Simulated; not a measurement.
# Simulated STM of Be(0001)-(√3×√3)R30°-Cl, hcp site, part 2 of 3

Aim: Tersoff-Hamann images and vacuum spectra of Be(0001)-(√3×√3)R30°-Cl, hcp site.

Plane-wave DFT, PBEsol, built-in PAW (the session's first sound run).

So far, work function, upper face (eV): step 2 (relaxing the slab) 3.85.

### Step 3. Images and spectra

This step: plane-wave DFT, PBEsol, built-in PAW; Tersoff-Hamann images.

In the Tersoff-Hamann model the current follows the density of the states between the Fermi level and the bias, at the tip's place. That density is a faint tail, so the mesh is dense, empty bands are added and converged tightly, and narrow windows give the spectrum.

input.yaml

```yaml
crystal:
  lattice:
    - [3.9663963493, 0.0, 0.0]
    - [1.9831981747, 3.435, 0.0]
    - [0.0, 0.0, 23.9088110023]
  atoms:
    - { symbol: Be, position: [0.0, 0.3333333333, 0.3555174701] }
    - { symbol: Be, position: [0.3333333333, 0.6666666667, 0.3555174701] }
    - { symbol: Be, position: [0.6666666667, 0.0, 0.3555174701] }
    - { symbol: Be, position: [-1.7e-09, 0.0, 0.4305615616] }
    - { symbol: Be, position: [0.333333335, 0.3333333317, 0.4305615616] }
    - { symbol: Be, position: [0.6666666667, 0.6666666683, 0.4305615616] }
    - { symbol: Be, position: [0.0, 0.3333333333, 0.5055496893] }
    - { symbol: Be, position: [0.3333333333, 0.6666666667, 0.5055496893] }
    - { symbol: Be, position: [0.6666666667, 0.0, 0.5048489819] }
    - { symbol: Be, position: [-0.0002414166, 0.0, 0.5785163825] }
    - { symbol: Be, position: [0.3335747499, 0.3330919168, 0.5785163825] }
    - { symbol: Be, position: [0.6666666667, 0.6669080832, 0.5785163825] }
    - { symbol: Cl, position: [0.6666666667, 1.0, 0.6505951097] }
kpoints:
  mp_grid: { grid: [18, 18, 1] }
hamiltonian:
  xc: pbesol
scf:
  occupations: { method: fermi_dirac, width: 0.05 }
  convergence: { dr2_threshold: 1.0e-09 }
  n_extra_bands: 26
efield:
  axis: 3
  dipole_correction: true
  ramp_position: 0.97
  ramp_width: 0.06
output:
  band_densities:
    - { e_range: [-0.05, 0] }
    - { e_range: [-0.4, 0] }
    - { e_range: [-1.2, 0] }
    - { e_range: [0, 0.05] }
    - { e_range: [0, 0.4] }
    - { e_range: [0, 1.2] }
    - { e_range: [-2.0, -1.8] }
    - { e_range: [-1.8, -1.6] }
    - { e_range: [-1.6, -1.4] }
    - { e_range: [-1.4, -1.2] }
    - { e_range: [-1.2, -1.0] }
    - { e_range: [-1.0, -0.8] }
    - { e_range: [-0.8, -0.6] }
    - { e_range: [-0.6, -0.4] }
    - { e_range: [-0.4, -0.2] }
    - { e_range: [-0.2, 0.0] }
    - { e_range: [0.0, 0.2] }
    - { e_range: [0.2, 0.4] }
    - { e_range: [0.4, 0.6] }
    - { e_range: [0.6, 0.8] }
    - { e_range: [0.8, 1.0] }
    - { e_range: [1.0, 1.2] }
    - { e_range: [1.2, 1.4] }
    - { e_range: [1.4, 1.6] }
    - { e_range: [1.6, 1.8] }
    - { e_range: [1.8, 2.0] }
  band_residual_tolerance: 0.0001
  dos: { projected: true, e_range: [-5, 4] }
  write_potential: true
  write_density: true
  volumetric_format: npy
```

Run with:

```sh
$ dft run input.yaml --threads 2 --pin off --max-ram 3072MiB --backend cpu --events-out ev --progress --plain --runs-dir out
```

Numbers of over 12 decimals in the logs are rounded to 6 here.

The program printed:

```text
[...]
Crystal: 13 atoms, lattice volume = 325.747 Å³
Basis set: ecut = 420 eV, 6439 PW (Γ)
Bands: 42, of which v1, the nominal top of the filled ones, is band 16 counted from 1 (15 counted from 0)
Symmetry: 6 space group operations
[...]
k-points: 37 of 324 (time reversal used)
[...]
SCF iter   1: F=—  HF=-2143.380805 eV  |F-HF|=—  |Δ(HF+E_count)|=         —  Δρ=3.18e-3  dr2=4.46e-1  ethr=1.77e-3  p=0.086 e·Å  D=4.77e-2 V/Å  ΔV_dip=-1.14 eV  dr2_dipole=1.74e-1  V_vac-E_F(+/−)=4.11/5.25 eV  ⟨swp⟩=10.7  Hψ=12765  notcnv=0  defer=490
[...]
SCF iter  11: F=-2143.351929 eV  HF=-2143.351929 eV  |F-HF|=6.41e-11  |Δ(HF+E_count)|=  2.62e-10  Δρ=1.89e-7  dr2=3.37e-10  ethr=3.23e-12  p=0.118 e·Å  D=6.55e-2 V/Å  ΔV_dip=-1.57 eV  dr2_dipole=4.99e-12  V_vac-E_F(+/−)=3.82/5.39 eV  ⟨swp⟩=22.9  Hψ=13752  notcnv=0
SCF 1 converged in 11 iterations: F = -2143.351929 eV  dr2 = 3.37e-10
[...]
SCF converged after 11 iterations
Free energy (F): -2143.351929 eV
[...]
Internal energy: -2143.312809 eV  (E = F + TS)
E sigma→0 (E₀):  -2143.332369 eV
Entropy (-TS):   -0.039121 eV (-3.009 meV/atom)
Fermi energy:    -0.223604 eV
Dipole field:    D = 0.065478 V/Å  (p = 0.117874 e·Å, saw-weighted, corrected)
Work function:   Φ+ = 3.8212 eV   Φ− = 5.3867 eV
[...]
--- Band table (eV; the first three rows and the last of 37) ---
  k-point 0: bands = [... 12 lower, -1.1121, -0.7775, -0.7523, -0.4399, -0.1741, -0.1741, 0.5398, 0.5398, ... 22 higher]
  k-point 1: bands = [... 12 lower, -1.1582, -0.8220, -0.6673, -0.3737, -0.0977, 0.0927, 0.6968, 0.8314, ... 22 higher]
  k-point 2: bands = [... 12 lower, -1.6866, -0.9186, -0.6074, -0.2170, 0.1791, 0.4813, 1.2198, 1.4672, ... 22 higher]
  k-point 36: bands = [... 12 lower, -3.0934, -0.6908, -0.6908, -0.0099, 1.7092, 1.7092, 2.5621, 3.7325, ... 22 higher]
--- Band densities, each state counted as filled ---
  window                                       electrons  max residual (eV)  cut levels
  e_range: [-0.05, 0]                           0.370370             1.2e-5           0
  e_range: [-0.4, 0]                            1.061728             1.2e-5           0
  e_range: [-1.2, 0]                            3.759259             1.2e-5           0
  e_range: [0, 0.05]                            0.271605             1.5e-5           0
  e_range: [0, 0.4]                             1.172840             3.2e-5           0
  e_range: [0, 1.2]                             2.222222             4.9e-5           0
  e_range: [-2, -1.8]                           0.611111             6.6e-6           0
  e_range: [-1.8, -1.6]                         0.450617             5.7e-6           0
  e_range: [-1.6, -1.4]                         0.827160             6.4e-6           0
  e_range: [-1.4, -1.2]                         0.703704             5.8e-6           0
  e_range: [-1.2, -1]                           0.740741             6.4e-6           0
  e_range: [-1, -0.8]                           0.456790             5.5e-6           0
  e_range: [-0.8, -0.6]                         0.685185             6.4e-6           0
  e_range: [-0.6, -0.4]                         0.814815             6.6e-6           0
  e_range: [-0.4, -0.2]                         0.154321             6.3e-6           0
  e_range: [-0.2, 0]                            0.907407             1.2e-5           0
  e_range: [0, 0.2]                             0.901235             3.2e-5           0
  e_range: [0.2, 0.4]                           0.271605             3.0e-5           0
  e_range: [0.4, 0.6]                           0.074074             2.7e-5           0
  e_range: [0.6, 0.8]                           0.271605             4.6e-5           0
  e_range: [0.8, 1]                             0.259259             4.6e-5           0
  e_range: [1, 1.2]                             0.444444             4.9e-5           0
  e_range: [1.2, 1.4]                           0.796296             3.1e-5           0
  e_range: [1.4, 1.6]                           0.339506             2.9e-5           0
  e_range: [1.6, 1.8]                           0.222222             2.7e-5           0
  e_range: [1.8, 2]                             0.265432             3.4e-5           0
```

Elapsed: 40 s, on 2 threads of Arm Neoverse V2, shared host; peak memory 0.86 GiB; 77 s of CPU time.

Reading the cycles: dr2 is the Hartree energy of the density residual (eV), the measure of convergence; HF is the Harris–Foulkes estimate of the energy, which meets the free energy F at convergence.

This step gave:

* energy at zero smearing: -2143.3324 eV
* work function, upper face: 3.821 eV
* work function, lower face: 5.387 eV
* dipole along the normal: 0.1179 e·Å
* decay constant at -0.05 V: 1.164 Å⁻¹
* decay constant at -0.4 V: 1.200 Å⁻¹
* decay constant at -1.2 V: 1.230 Å⁻¹
* decay constant at +0.05 V: 1.132 Å⁻¹
* decay constant at +0.4 V: 1.020 Å⁻¹
* decay constant at +1.2 V: 0.9825 Å⁻¹
* step between the vacuum levels: -1.565 eV

Tip height over the top atom over a1 and a2. Constant current at the density 5.823e-08 e/Å^3, sample bias +0.05 V.

Ten even steps from '_' (4.96 Å) to '@' (5.07 Å):
```
==--::..........::--====****##%%@@@@@@@@@@@@%%####**++
==--::............::--==++**##%%%%@@@@@@@@@@%%%%##**++
==--::::....__......::--==++**##%%%%@@@@@@@@%%%%##**++
==----::....____....::::--==++**####%%%%%%%%%%####**++
==----::....________..::----==++**######%%%%####****++
==----::....__________..::----==++****########******++
==--::::..______________..::----==++++************++==
==--::::..______________....::::--====++++++++++++====
----::....________________....::::----================
--::::......________________......::::----------------
::::........__________________......::::::::------::::
............____________________..........::::::::::::
......................______..........................
__................................................____
________..........::::::::::::............____________
________......::::::::------::::::::........__________
________......::::------------------::::......________
________....::::----================----::....________
________....::::--====++++++++++++======--::::..______
__________..::----==++++************++====--::::..____
__________..::----==++****########******++==----::....
..________..::----==++**######%%%%####****++==----::..
....____....::::--==++**####%%%%%%%%%%####**++==----::
::....__......::--==++**##%%%%@@@@@@@@%%%%##**++==--::
::............::--==++**##%%%%@@@@@@@@@@%%%%##**++==--
--::..........::--====****##%%@@@@@@@@@@@@%%####**++==
--::::..........::--==++**##%%@@@@@@@@@@@@@@%%##**++==
```
Columns: a1 from 0 to 0.963; rows upwards: a2 from 0 to 0.963.

Tip height over the top atom over a1 and a2. Constant current at the density 4.110e-06 e/Å^3, sample bias -0.05 V.

Values in Å, 12 rows by 16 columns, each cell a mean:
```
3.01 2.97 2.94 2.93 2.94 2.97 3.01 3.05 3.08 3.11 3.12 3.13 3.12 3.11 3.08 3.05
3.02 2.98 2.95 2.92 2.92 2.94 2.97 3.01 3.05 3.08 3.10 3.11 3.11 3.10 3.08 3.06
3.02 2.98 2.95 2.92 2.91 2.91 2.93 2.96 3.00 3.03 3.06 3.07 3.08 3.08 3.07 3.05
3.00 2.97 2.95 2.92 2.90 2.89 2.90 2.92 2.95 2.98 3.01 3.03 3.04 3.04 3.04 3.02
2.97 2.96 2.94 2.92 2.91 2.90 2.90 2.91 2.92 2.94 2.96 2.97 2.98 2.99 2.99 2.99
2.94 2.94 2.93 2.93 2.93 2.92 2.92 2.92 2.93 2.93 2.93 2.94 2.94 2.94 2.94 2.94
2.91 2.92 2.93 2.94 2.95 2.96 2.96 2.96 2.96 2.96 2.95 2.94 2.93 2.92 2.91 2.91
2.90 2.90 2.92 2.95 2.97 2.99 3.00 3.01 3.01 3.01 2.99 2.97 2.95 2.93 2.91 2.90
2.90 2.90 2.92 2.95 2.98 3.01 3.04 3.05 3.06 3.06 3.05 3.03 3.00 2.97 2.94 2.91
2.92 2.91 2.92 2.95 2.99 3.02 3.05 3.08 3.09 3.10 3.09 3.08 3.05 3.02 2.98 2.95
2.95 2.93 2.93 2.95 2.98 3.02 3.06 3.09 3.11 3.12 3.12 3.11 3.09 3.06 3.03 2.99
2.98 2.95 2.93 2.94 2.96 3.00 3.04 3.08 3.10 3.12 3.13 3.13 3.12 3.09 3.06 3.02
```
Columns: a1 from 0 to 0.963; rows upwards: a2 from 0 to 0.963.

Tip height over the top atom over a1 and a2. Constant current at the density 3.934e-08 e/Å^3, sample bias -0.05 V.

Values in Å, 12 rows by 16 columns, each cell a mean:
```
5.003 4.996 4.990 4.988 4.989 4.994 5.001 5.010 5.018 5.026 5.030 5.032 5.030 5.025 5.019 5.011
5.004 4.997 4.991 4.986 4.986 4.989 4.994 5.002 5.010 5.017 5.023 5.026 5.026 5.023 5.018 5.012
5.003 4.997 4.990 4.986 4.984 4.984 4.987 4.993 5.000 5.007 5.013 5.017 5.019 5.017 5.014 5.009
4.999 4.995 4.990 4.985 4.983 4.982 4.983 4.987 4.992 4.998 5.003 5.007 5.009 5.008 5.007 5.004
4.994 4.992 4.989 4.986 4.984 4.983 4.983 4.984 4.986 4.989 4.993 4.996 4.998 4.998 4.998 4.997
4.989 4.988 4.988 4.988 4.987 4.987 4.986 4.986 4.987 4.987 4.988 4.989 4.990 4.990 4.990 4.989
4.984 4.985 4.987 4.990 4.992 4.993 4.994 4.993 4.993 4.991 4.990 4.989 4.987 4.986 4.985 4.984
4.982 4.984 4.986 4.991 4.995 4.999 5.002 5.003 5.002 5.001 4.998 4.995 4.990 4.987 4.984 4.982
4.983 4.983 4.986 4.991 4.997 5.004 5.009 5.012 5.013 5.012 5.009 5.005 5.000 4.994 4.988 4.985
4.986 4.984 4.986 4.990 4.997 5.004 5.012 5.018 5.021 5.022 5.021 5.017 5.011 5.003 4.997 4.991
4.992 4.988 4.987 4.990 4.996 5.003 5.012 5.019 5.025 5.028 5.029 5.026 5.021 5.014 5.006 4.999
4.998 4.992 4.988 4.989 4.993 4.999 5.008 5.017 5.024 5.030 5.033 5.032 5.028 5.021 5.014 5.007
```
Columns: a1 from 0 to 0.963; rows upwards: a2 from 0 to 0.963.

Tip height over the top atom over a1 and a2. Constant current at the density 1.636e-05 e/Å^3, sample bias -1.2 V.

Ten even steps from '_' (2.82 Å) to '@' (3.19 Å):
```
++==--::......::--==++**####%%@@@@@@@@@@@@@@@@%%####**
++==--::::......::--==++**##%%%%@@@@@@@@@@@@@@%%%%##**
++==--::::......::::--==++**##%%%%@@@@@@@@@@@@%%%%##**
++==----::........::----==++**##%%%%%%@@@@@@%%%%%%##**
++++==--::....__....::--==++++**####%%%%%%%%%%%%####**
++====--::..________..::--====++**######%%%%%%######**
++==----::..__________..::----==++****############****
++==----::..____________..::----==++++**************++
====--::::..______________..::::--====++++++++++++++++
==----::::....____________....::::----========++======
----::::......______________....::::::--------====----
::::::::..........________..........::::::::----------
::::....................................::::::::::::::
..............::::::::::::::::::......................
__..........::::::::----------::::::::..........______
______....::::::--------====--------::::......________
______....::::----========++========----::::....______
________..::::--====++++++++++++++++====--::::..______
________..::----==++++**************++++==----::..____
________..::----==++****############****++==----::..__
________..::--====++**######%%%%%%######**++====--::..
....__....::--==++++**####%%%%%%%%%%%%####**++++==--::
::........::----==++**##%%%%%%@@@@@@%%%%%%##**++==----
::::......::::--==++**##%%%%@@@@@@@@@@@@%%%%##**++==--
--::::......::--==++**##%%%%@@@@@@@@@@@@@@%%%%##**++==
==--::......::--==++**####%%@@@@@@@@@@@@@@@@%%####**++
==--::::....::::--==++**##%%%%@@@@@@@@@@@@@@%%%%##**++
```
Columns: a1 from 0 to 0.963; rows upwards: a2 from 0 to 0.963.

Density over a1 and a2. Constant height 5 Å over the top atom, sample bias +0.05 V.

Ten even steps from '_' (5.31 × 1e-8 e/Å³) to '@' (6.88 × 1e-8 e/Å³):
```
--::::....__......::--==++**##%%@@@@@@@@@@@@%%##**++==
==--::....____....::::--==++**##%%@@@@@@@@@@%%##**++++
==--::....______....::--==++****##%%%%@@@@%%%%##****++
==--::....________....::--==++****##%%%%%%%%%%##****++
==--::....__________....::--==++++**############**++++
==--::....____________....::--==++++**************++==
----::....______________....::--====++++++****++++++==
--::::....________________....::----====++++++++======
--::::....__________________....::::----==========----
::::......____________________....::::::------------::
::........______________________......::::::::::::::::
..........________________________....................
..........__________________________..................
__________............................________________
__________..............................______________
__________......::::::::::::::::::........____________
__________....::::::------------::::::......__________
__________....::::----==========------::::....________
__________....::----====++++++++======--::::....______
__________....::--====++++++****++++++==----::....____
__________....::--==++++**************++====--::....__
__________....::--==++++**############**++++==--::....
..________....::--==++****##%%%%%%%%%%##****++==--::..
....______....::--==++****##%%%%@@@@%%%%##****++==--::
::....____....::::--==++**##%%@@@@@@@@@@%%##**++++==--
::::....__......::--==++**##%%@@@@@@@@@@@@%%##**++==--
--::............::--==++**##%%%%@@@@@@@@@@%%%%##**++==
```
Columns: a1 from 0 to 0.963; rows upwards: a2 from 0 to 0.963.

The local density of states 4 A over the top atom by energy, zero at the Fermi level; values in e/(Å³ eV):

```csv
energy (eV),mean over the cell,over Cl (atom 13),over Be (atom 10)
-1.90,3.3e-7,3.4e-7,3.4e-7
-1.70,1.9e-7,2.1e-7,1.9e-7
-1.50,1.5e-6,2.0e-6,1.5e-6
-1.30,9.2e-7,1.5e-6,9.2e-7
-1.10,4.1e-7,8.0e-7,4.0e-7
-0.90,3.1e-7,5.7e-7,3.0e-7
-0.70,7.3e-7,8.3e-7,7.3e-7
-0.50,8.2e-7,6.0e-7,8.3e-7
-0.30,6.8e-7,7.4e-7,6.8e-7
-0.10,3.9e-6,5.7e-6,3.8e-6
-0.03,8.0e-6,9.4e-6,8.0e-6
0.03,1.1e-5,1.5e-5,1.1e-5
0.10,1.2e-5,1.5e-5,1.2e-5
0.30,9.1e-6,1.0e-5,9.1e-6
0.50,5.8e-6,6.7e-6,5.8e-6
0.70,2.6e-5,3.0e-5,2.6e-5
0.90,2.7e-5,3.4e-5,2.7e-5
1.10,2.8e-5,4.3e-5,2.7e-5
1.30,2.3e-5,3.4e-5,2.3e-5
1.50,6.2e-5,6.8e-5,6.2e-5
1.70,5.5e-5,6.0e-5,5.5e-5
1.90,4.9e-5,5.9e-5,4.9e-5
```

(Continued in part 3 of 3.)

[Logs are printed without paths, hosts, clocks, repeated set-up lines and the standing remarks that a program may print on its own settings, such as how far it seeks lower states.]

[Hosts, paths, dates, database ids (printed as entryN), source tags and the programs' standing remarks are cut or masked in the printed files.]
